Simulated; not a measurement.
# Minibands of NaF/NaH superlattices, part 3 of 4

Aim: gap, minibands and decay constants of NaF/NaH superlattices of several periods. The crystals are NaF rock salt(001) and NaH rock salt(001), on a common net of side 3.323 Å (+0.0 % and -2.9 % against typed lattice constants near PBE's). Layer spacings come from each crystal relaxed along the normal on that net, and the joins take the mean spacing. The stacks are then relaxed. The first steps treat the bulk crystals alone. r2SCAN has lattice constants of its own, so the true strain differs.

r2SCAN DFT, plane waves, PAW files (the session's first sound run).

So far, gap on path (eV): step 3 (the bulk crystal and its band edges, strain -0.0001, crystal NaF rock salt(001)) 7.07; step 5 (band edges, strain -0.029, crystal NaH rock salt(001)) 4.43.

### 7. Band edges of the superlattice, atomic layers of each crystal 4×4, k-mesh 8×8×2

The band edges of this cell are searched, off the mesh as well. The next step's energy window follows from its gap.

Input file input.yaml:

```yaml
crystal:
  lattice:
    - [3.323, 0.0, 0.0]
    - [0.0, 3.323, 0.0]
    - [0.0, 0.0, 18.7921151134]
  atoms:
    - { symbol: F, position: [0.0, 0.0, -0.0004299407] }
    - { symbol: Na, position: [0.5, 0.5, -2.17238e-05] }
    - { symbol: F, position: [0.5, 0.5, 0.1211839651] }
    - { symbol: Na, position: [0.0, 0.0, 0.1210577258] }
    - { symbol: F, position: [0.0, 0.0, 0.24244287] }
    - { symbol: Na, position: [0.5, 0.5, 0.2425691093] }
    - { symbol: F, position: [0.5, 0.5, 0.3640567758] }
    - { symbol: Na, position: [0.0, 0.0, 0.3636485589] }
    - { symbol: H, position: [0.0, 0.0, 0.4888332249] }
    - { symbol: Na, position: [0.5, 0.5, 0.4878832262] }
    - { symbol: H, position: [0.5, 0.5, 0.6171743497] }
    - { symbol: Na, position: [0.0, 0.0, 0.6172817384] }
    - { symbol: H, position: [0.0, 0.0, 0.7464524854] }
    - { symbol: Na, position: [0.5, 0.5, 0.7463450967] }
    - { symbol: H, position: [0.5, 0.5, 0.8747936102] }
    - { symbol: Na, position: [0.0, 0.0, 0.8757436089] }
kpoints:
  mp_grid: { grid: [8, 8, 2] }
  band_path: { path: [VBM, CBM], npoints: 24 }
scf:
  occupations: { method: fixed }
  max_iter: 120
hamiltonian:
  xc: r2scan
output:
  eigenvalues: true
  write_potential: true
  write_density: true
  volumetric_format: npy
  elf: true
```

On the command line:

```
$ dft run input.yaml --threads 4 --pin off --max-ram 10240MiB --backend cpu --events-out ev --progress --plain --runs-dir out
```

Numbers of over 12 decimals in the logs are rounded to 6 here.

What it wrote:

```text
[...]
Crystal: 16 atoms, lattice volume = 207.509 Å³
Basis set: ecut = 500 eV, 5245 PW (Γ), exchange–correlation on 100×100×576 points (64 copies of the dense FFT grid, shifted against one another)
Bands: 68, of which v1, the nominal top of the filled ones, is band 52 counted from 1 (51 counted from 0)
Symmetry: 16 space group operations
[...]
k-points: 30 of 128
[...]
SCF iter   1: F=—  HF=-15225.836943 eV  |F-HF|=—  |Δ(HF+E_count)|=         —  Δρ=8.72e-3  dr2=9.04e-2  dr2_τ=1.10e-1  ethr=1.77e-3  ⟨swp⟩=4.8  Hψ=6111  notcnv=0  defer=407
[...]
SCF iter   7: F=-15225.962286 eV  HF=-15225.962286 eV  |F-HF|=2.76e-9  |Δ(HF+E_count)|=   5.40e-8  Δρ=3.00e-6  dr2=1.13e-8  dr2_τ=1.40e-9  ethr=9.62e-11  ⟨swp⟩=11.3  Hψ=9416  notcnv=0
SCF 1 converged in 7 iterations: F = -15225.962286 eV  dr2 = 1.13e-8
[...]
SCF converged after 7 iterations
Free energy (F): -15225.962286 eV
[...]
Internal energy: -15225.962286 eV  (E = F + TS)
E sigma→0 (E₀):  -15225.962286 eV
Fermi energy:    2.081997 eV
[...]
--- Band table (eV; the first three rows and the last of 30) ---
  k-point 0: bands = [... 48 lower, -1.1271, -0.5320, 0.3829, 1.3558, 6.2616, 7.2071, 7.5477, 9.3863, ... 12 higher]
  k-point 1: bands = [... 48 lower, -1.1271, -0.5601, 0.3951, 1.3514, 6.3363, 6.8777, 8.2889, 8.3512, ... 12 higher]
  k-point 2: bands = [... 48 lower, -1.0797, -0.3865, 0.5246, 1.4491, 6.5847, 7.4283, 7.7260, 9.3599, ... 12 higher]
  k-point 29: bands = [... 48 lower, 1.9865, 1.9865, 2.0820, 2.0820, 7.7605, 7.7605, 8.4552, 8.4552, ... 12 higher]
```

The job ended after 39 s (4 threads of Arm Neoverse V2, shared host; peak memory 1.2 GiB).

This step gave:

| Quantity | Value |
| --- | --- |
| gap on the k-mesh | 4.180 eV |
| gap on path | 4.180 eV, by band count; negative where bands overlap |
| edge places on path | 0, 1.337 1/A along the path |

Electronic bands along the path, in eV, zero at the Fermi level (highest filled level under fixed occupations); v1 is the highest filled band, c1 the lowest empty one:

```csv
point,v4,v3,v2,v1,c1,c2,c3,c4
VBM,-0.10,-0.10,0.00,0.00,5.68,5.68,6.37,6.37
halfway,-2.04,-1.49,-0.79,-0.21,6.36,6.47,6.51,7.18
CBM,-3.21,-2.61,-1.70,-0.73,4.18,5.13,5.47,7.30
```

Valence density in the ca plane at fractional y = 0.000, with atoms of F and Na and H within 0.2 Å of it. It is the smooth field of the valence electrons, not physical close to the nuclei.

Ten steps, logarithmic in the rise over the least value, from '0' (0 e/Å³) to '9' (17 e/Å³), each cell a mean:
```
85216972158741389611233102796101332015983137
42002420024420034100111000242001111001430013
10000000001100000000000000000000000000000001
00000000000000000000000000000000000000000000
00000000000000000000000000000000000000000000
21000100012210011000010000010000110000110012
64114751136631167300122101574001221003661025
96227982258851399711243103897102442016994148
```
Columns run along c (18.8 Å), rows up along a (3.3 Å). Atoms in or near the plane, at fractional coordinates: F at (0.00, 0.00), Na at (0.12, 0.00), F at (0.24, 0.00), Na at (0.36, 0.00), H at (0.49, 0.00), Na at (0.62, 0.00), H at (0.75, 0.00), Na at (0.88, 0.00).

Electrostatic potential energy in the ca plane at fractional y = 0.000, with atoms of F and Na and H within 0.2 Å of it. With pseudopotentials it is smooth inside the atoms' cores, unlike the true potential.

Ten even steps from '0' (-52 eV) to '9' (7 eV), each cell a mean:
```
26984038972389820599968998304899769995027983
89998789998899977899999999878999999998779998
99999999999999999999999999999999999999999999
99999999999999999999999999999999999999999999
99999999999999999999999999999999999999999999
99999899999999998999999999989999999999899999
58996369985699854799999998636999999997458996
15982018962279700489936998102899549994017982
```
Columns run along c (18.8 Å; values clipped at the 3rd and 97th percentile), rows up along a (3.3 Å). Atoms in or near the plane, at fractional coordinates: F at (0.00, 0.00), Na at (0.12, 0.00), F at (0.24, 0.00), Na at (0.36, 0.00), H at (0.49, 0.00), Na at (0.62, 0.00), H at (0.75, 0.00), Na at (0.88, 0.00).

ELF in the ca plane at fractional y = 0.000, with atoms of F and Na and H within 0.2 Å of it. It is the smooth field of the valence electrons, not physical close to the nuclei.

Values in units of 1e-1, 5 rows by 16 columns, each cell a mean:
```
6.6 3.1 3.2 6.4 5.9 3.6 2.9 9.2 7.7 3.4 3.0 8.4 8.9 2.9 3.6 5.6
3.0 0.4 0.4 2.8 2.5 0.4 0.4 5.5 4.2 0.5 0.4 4.7 5.0 0.4 0.5 2.3
0.4 0.1 0.1 0.4 0.3 0.1 0.1 1.0 0.8 0.3 0.3 0.9 0.9 0.3 0.3 0.3
4.6 1.0 1.1 4.4 3.9 1.3 1.0 7.6 6.0 1.2 1.0 6.6 7.0 1.0 1.3 3.6
6.6 3.3 3.4 6.3 6.0 3.6 3.2 9.3 7.8 3.5 3.3 8.5 9.0 3.2 3.6 5.8
```
Columns run along c (18.8 Å), rows up along a (3.3 Å). Atoms in or near the plane, at fractional coordinates: F at (0.00, 0.00), Na at (0.12, 0.00), F at (0.24, 0.00), Na at (0.36, 0.00), H at (0.49, 0.00), Na at (0.62, 0.00), H at (0.75, 0.00), Na at (0.88, 0.00).

The searched edges give 4.18 eV, as on the mesh.

### 8. Minibands and complex bands along the stacking, atomic layers of each crystal 4×4, k-mesh 8×8×2

This step: r2SCAN DFT, plane waves, PAW files; complex bands by layer matching along the plane's normal.

The whole cell is now the period, so open channels are minibands and Im kz is the decay through the stack.

Changes to input.yaml since step 7:

```diff
@@ -24,3 +24,2 @@
   mp_grid: { grid: [8, 8, 2] }
-  band_path: { path: [VBM, CBM], npoints: 24 }
 scf:
@@ -32,5 +31,6 @@
   eigenvalues: true
-  write_potential: true
-  write_density: true
-  volumetric_format: npy
-  elf: true
+  transmission:
+    leads: [[0, 0]]
+    kpoints: [[0.0, 0.0], [-0.5, -0.5]]
+    e_range: [-1.5, 5.68]
+    de: 0.1
```

What it wrote:

```text
[...]
Crystal: 16 atoms, lattice volume = 207.509 Å³
Basis set: ecut = 500 eV, 5245 PW (Γ), exchange–correlation on 100×100×576 points (64 copies of the dense FFT grid, shifted against one another)
Bands: 68, of which v1, the nominal top of the filled ones, is band 52 counted from 1 (51 counted from 0)
Symmetry: 16 space group operations
[...]
k-points: 30 of 128
[...]
SCF iter   1: F=—  HF=-15225.836943 eV  |F-HF|=—  |Δ(HF+E_count)|=         —  Δρ=8.72e-3  dr2=9.04e-2  dr2_τ=1.10e-1  ethr=1.77e-3  ⟨swp⟩=4.8  Hψ=6111  notcnv=0  defer=407
[...]
SCF iter   7: F=-15225.962286 eV  HF=-15225.962286 eV  |F-HF|=2.76e-9  |Δ(HF+E_count)|=   5.40e-8  Δρ=3.00e-6  dr2=1.13e-8  dr2_τ=1.40e-9  ethr=9.62e-11  ⟨swp⟩=11.3  Hψ=9416  notcnv=0
SCF 1 converged in 7 iterations: F = -15225.962286 eV  dr2 = 1.13e-8
[...]
transmission: 26 of 52 steps passed
transmission: 52 of 52 steps passed
SCF converged after 7 iterations
Free energy (F): -15225.962286 eV
[...]
Internal energy: -15225.962286 eV  (E = F + TS)
E sigma→0 (E₀):  -15225.962286 eV
Fermi energy:    2.081997 eV
[...]
--- Band table (eV; the first three rows and the last of 30) ---
  k-point 0: bands = [... 48 lower, -1.1271, -0.5320, 0.3829, 1.3558, 6.2616, 7.2071, 7.5477, 9.3863, ... 12 higher]
  k-point 1: bands = [... 48 lower, -1.1271, -0.5601, 0.3951, 1.3514, 6.3363, 6.8777, 8.2889, 8.3512, ... 12 higher]
  k-point 2: bands = [... 48 lower, -1.0797, -0.3865, 0.5246, 1.4491, 6.5847, 7.4283, 7.7260, 9.3599, ... 12 higher]
  k-point 29: bands = [... 48 lower, 1.9865, 1.9865, 2.0820, 2.0820, 7.7605, 7.7605, 8.4552, 8.4552, ... 12 higher]
--- Transmission ---
  basis      : 113 plane waves across, 26 finite elements along
  points     : 2, as listed
  energies   : 72 from -1.500000 to 5.600000 eV about the Fermi level, 0.100000 eV apart; the leads are filled to 2.089790 eV, and channels, transmission and decay are at 2.100000 eV
  crystal 0  : H4Na8F4, at the sites [0, 0], period 18.7921 Å: whole cells are its period
    offset         : up to 0.0000 Å between an atom of the period and one for which it stands
    channels       : 0.000000e0 a spin
    conductance    : none, the energies end too early or step too widely for 300 K: set another output.transmission.e_range or a lower de, or, where they end at an eighth of basis.ecutwfc, a higher one
    slowest decay  : 0.4080 /Å at (0.0000, 0.0000)
```

Run time: 16 s. Hardware: 4 threads; peak memory 1.2 GiB.

Numbers from this step:

```yaml
decay_constant_at_the_filling_level_zone_centre: 0.4080 Å⁻¹
decay_constant_at_the_filling_level_slowest_listed_point: 0.408 Å⁻¹
```

Lower lead, k parallel (0, 0); values up to 0.95901 1/Å, a degenerate pair printed once or twice; energies at which all values exceed this have no row. The Im kz of the slowest decaying states by energy, zero at the highest filled level on the SCF mesh:

```csv
energy (eV),Im kz of the slowest decaying states (Å⁻¹)
-1.50,0.226
-1.30,0.261
-1.10,0.271
-0.90,0.253
-0.70,0.175
-0.50,0.300
-0.30,0.343
-0.20,0.358
0.00,0.382
0.20,0.399
0.40,0.411
0.60,0.420
0.80,0.426
1.00,0.429
1.20,0.430
1.40,0.428
1.60,0.425
1.80,0.420
2.00,0.412
2.10,0.408
2.30,0.398
2.50,0.385
2.70,0.370
2.90,0.352
3.10,0.331
3.30,0.307
3.50,0.277
3.70,0.241
3.90,0.193
4.10,0.112
4.30,0.0647
4.40,0.0898
4.60,0.0831
4.80,-
5.00,-
5.20,0.0313
5.40,0.0279
5.60,-
```

Lower lead, k parallel (-0.5, -0.5); values up to 0.95901 1/Å, a degenerate pair printed once or twice; energies at which all values exceed this have no row. Im kz of the slowest decaying states against energy, zero at the highest filled level on the SCF mesh:

```csv
energy (eV),decay 1 (Å⁻¹),decay 2 (Å⁻¹),decay 3 (Å⁻¹)
-1.50,0.813,-,-
-1.30,0.799,0.799,-
-1.00,0.772,-,-
-0.80,0.747,-,-
-0.50,0.691,-,-
-0.30,0.627,-,-
0.00,0.175,0.177,-
0.20,0.619,-,-
0.50,0.700,-,-
0.70,0.730,-,-
0.90,0.751,-,-
1.20,0.774,-,-
1.40,0.784,-,-
1.70,0.796,-,-
1.90,0.802,-,-
2.20,0.808,-,-
2.40,0.810,-,-
2.70,0.811,-,-
2.90,0.811,-,-
3.20,0.809,0.950,-
3.40,0.807,0.930,-
3.60,0.804,0.910,-
3.90,0.799,0.877,-
4.10,0.794,0.794,0.853
4.40,0.786,0.814,-
4.60,0.780,0.785,-
4.90,0.736,0.770,-
5.10,0.697,0.762,-
5.40,0.620,0.750,-
5.60,0.523,0.741,-
```

At +2.10 eV, the grid energy nearest the filling level (the middle of the gap on the SCF mesh), the slowest state at the listed wavevectors decays with κ = 0.408 Å⁻¹, its amplitude falling by e over 2.5 Å.

### 9. Relaxing the interfaces, stack NaF 1 / NaH 1, atomic layers of each crystal 1×1

This step: r2SCAN DFT, plane waves, PAW files.

System of this step: NaF (1) / NaH (1). The cell holds 4 atoms: 1 F, 2 Na and 1 H. Its edges and angles: a = 3.323 Å, b = 3.323 Å, c = 4.698 Å, α = 90.0°, β = 90.0°, γ = 90.0°. Regions: 0: NaF, 2 atoms (1 F and 1 Na); 1: NaH, 2 atoms (1 H and 1 Na). The structure's axis is c.

The stack is relaxed at a fixed cell, since the spacings at the joins were only estimated. The total length stays as laid.

Input file input.yaml:

```yaml
crystal:
  lattice:
    - [3.323, 0.0, 0.0]
    - [0.0, 3.323, 0.0]
    - [0.0, 0.0, 4.6980287784]
  atoms:
    - { symbol: F, position: [0.0, 0.0, 0.0] }
    - { symbol: Na, position: [0.5, 0.5, 0.0] }
    - { symbol: H, position: [0.5, 0.5, 0.5] }
    - { symbol: Na, position: [0.0, 0.0, 0.5] }
kpoints:
  mp_grid: { grid: [8, 8, 6] }
scf:
  occupations: { method: fixed }
  max_iter: 120
hamiltonian:
  xc: r2scan
output:
  eigenvalues: false
  forces: true
relax:
  f_tol: 0.02
  max_steps: 40
```

What it wrote:

```text
[...]
Crystal: 4 atoms, lattice volume = 51.877 Å³
Basis set: ecut = 500 eV, 1297 PW (Γ), exchange–correlation on 100×100×144 points (64 copies of the dense FFT grid, shifted against one another)
Bands: 17, of which v1, the nominal top of the filled ones, is band 13 counted from 1 (12 counted from 0)
Symmetry: 16 space group operations
[...]
k-points: 60 of 384
[...]
SCF iter   1: F=—  HF=-3806.440646 eV  |F-HF|=—  |Δ(HF+E_count)|=         —  Δρ=8.84e-3  dr2=2.27e-2  dr2_τ=2.61e-2  ethr=1.77e-3  ⟨swp⟩=4.0  Hψ=4147  notcnv=0  defer=97
[...]
SCF iter   6: F=-3806.471085 eV  HF=-3806.471085 eV  |F-HF|=2.34e-8  |Δ(HF+E_count)|=   1.08e-6  Δρ=9.17e-6  dr2=1.18e-8  dr2_τ=5.42e-9  ethr=3.85e-10  ⟨swp⟩=4.0  Hψ=3532  notcnv=0
SCF 1 converged in 6 iterations: F = -3806.471085 eV  dr2 = 1.18e-8
[...]
relax step   1: F+E_penalty+E_count = -3806.47108535 eV  Δ(F+E_penalty+E_count) = +0.000e0 eV  max|allowed force component| = 3.525e-28 eV/Å  Δτ_max = 0.0000 Å  (6 SCF iters, accepted)
[...]
SCF iter   2: F=-3806.471085 eV  HF=-3806.471085 eV  |F-HF|=6.94e-9  |Δ(HF+E_count)|=   1.83e-8  Δρ=4.71e-6  dr2=3.12e-9  dr2_τ=1.37e-9  ethr=4.55e-11  ⟨swp⟩=3.0  Hψ=2820  notcnv=0
SCF 2 converged in 2 iterations: F = -3806.471085 eV  dr2 = 3.12e-9
SCF converged after 2 iterations
Free energy (F): -3806.471085 eV
[...]
Internal energy: -3806.471085 eV  (E = F + TS)
E sigma→0 (E₀):  -3806.471085 eV
Fermi energy:    2.059391 eV
[...]
--- Relaxed structure (1 steps of the walk, 1 accepted, 0 SCFs on fresh bases) ---
  F+E_penalty+E_count = -3806.47108535 eV   max|allowed force component| = 3.525e-28 eV/Å
  atoms:
    - { symbol: F, position: [0.0, 0.0, 0.0] }
    - { symbol: Na, position: [0.500000, 0.500000, 0.0] }
    - { symbol: H, position: [0.500000, 0.500000, 0.500000] }
    - { symbol: Na, position: [0.0, 0.0, 0.500000] }
[...]
```

It took 1.9 s on 4 threads; peak memory 0.46 GiB.

The forces vanish from the start, and no atom moves.

This step gave:

| Quantity | Value |
| --- | --- |
| free energy | -3806.4711 eV |
| Fermi energy | 2.059 eV |

The largest force component on a free atom ends at 3.5e-28 eV/Å.

### 10. Band edges of the superlattice, atomic layers of each crystal 1×1, k-mesh 8×8×6

Another period, with its own band edges.

input.yaml, the sections that differ from step 9:

```yaml
kpoints:
  mp_grid: { grid: [8, 8, 6] }
  band_path: { path: [VBM, CBM], npoints: 24 }
output:
  eigenvalues: true
  write_potential: true
  write_density: true
  volumetric_format: npy
# crystal, scf, hamiltonian: as in step 9
# relax: removed
```

What it wrote:

```text
[...]
Crystal: 4 atoms, lattice volume = 51.877 Å³
Basis set: ecut = 500 eV, 1297 PW (Γ), exchange–correlation on 100×100×144 points (64 copies of the dense FFT grid, shifted against one another)
Bands: 17, of which v1, the nominal top of the filled ones, is band 13 counted from 1 (12 counted from 0)
Symmetry: 16 space group operations
[...]
k-points: 60 of 384
[...]
SCF iter   1: F=—  HF=-3806.440646 eV  |F-HF|=—  |Δ(HF+E_count)|=         —  Δρ=8.84e-3  dr2=2.27e-2  dr2_τ=2.61e-2  ethr=1.77e-3  ⟨swp⟩=4.0  Hψ=4147  notcnv=0  defer=97
[...]
SCF iter   6: F=-3806.471085 eV  HF=-3806.471085 eV  |F-HF|=2.36e-8  |Δ(HF+E_count)|=   1.08e-6  Δρ=9.07e-6  dr2=1.16e-8  dr2_τ=5.38e-9  ethr=3.85e-10  ⟨swp⟩=4.6  Hψ=3553  notcnv=0
SCF 1 converged in 6 iterations: F = -3806.471085 eV  dr2 = 1.16e-8
[...]
SCF converged after 6 iterations
Free energy (F): -3806.471085 eV
[...]
Internal energy: -3806.471085 eV  (E = F + TS)
E sigma→0 (E₀):  -3806.471085 eV
Fermi energy:    2.059400 eV
[...]
--- Band table (eV; the first three rows and the last of 60) ---
  k-point 0: bands = [... 9 lower, -1.6808, -1.2019, -1.2019, -0.4316, 9.4630, 9.6308, 13.0518, 15.5513]
  k-point 1: bands = [... 9 lower, -1.8657, -1.2027, -1.2027, -0.1564, 7.9423, 11.2996, 13.2414, 15.5176]
  k-point 2: bands = [... 9 lower, -2.1288, -1.2040, -1.2040, 0.3150, 6.7520, 12.8157, 13.8067, 15.3498]
  k-point 59: bands = [... 9 lower, -1.8243, -1.8243, -1.5325, 2.0594, 8.8731, 8.8731, 11.6857, 12.8689]
```

It took 3.2 s on 4 threads; peak memory 0.42 GiB; 12 s of CPU time.

This step gave:

| Quantity | Value |
| --- | --- |
| gap on the k-mesh | 4.229 eV |
| gap on path | 4.229 eV, by band count; negative where bands overlap |

Electronic bands along the path, in eV, zero at the Fermi level (highest filled level under fixed occupations); v1 is the highest filled band, c1 the lowest empty one:

```csv
point,v4,v3,v2,v1,c1,c2,c3
VBM,-3.88,-3.88,-3.59,0.00,6.81,6.81,9.63
halfway,-3.86,-3.76,-3.59,-0.94,6.26,8.32,8.34
CBM,-4.29,-3.26,-3.26,-1.52,4.23,11.39,12.54
```

The electronic bands as a text plot (rows in eV, shown from -4.3 to 7.5 only; labels by their first letter):

```
    7.3 |           +++++++++++
    6.8 |+++++++++++           +++++
    6.3 |                           ++
    5.8 |                             +++++
    5.3 |                                  ++++
    4.8 |                                      +++++++
    4.3 |                                             +++++++++++
    3.8 |
    3.3 |
    2.8 |
    2.3 |
    1.9 |
    1.4 |
    0.9 |
    0.4 |
   -0.1 |***************
   -0.6 |               ************
   -1.1 |                           **************
   -1.6 |                                         ***************
   -2.1 |
   -2.6 |
   -3.1 |                                                ********
   -3.6 |**************************************************
   -4.0 |********************************************************
         V                                                      C
```

The searched edges give 4.23 eV, as on the mesh.

(Continued in part 4 of 4.)

[Logs are printed without paths, hosts, clocks, repeated set-up lines and the standing remarks that a program may print on its own settings, such as how far it seeks lower states.]

[Hosts, paths, dates, database ids (printed as entryN), source tags and the programs' standing remarks are cut or masked in the printed files.]
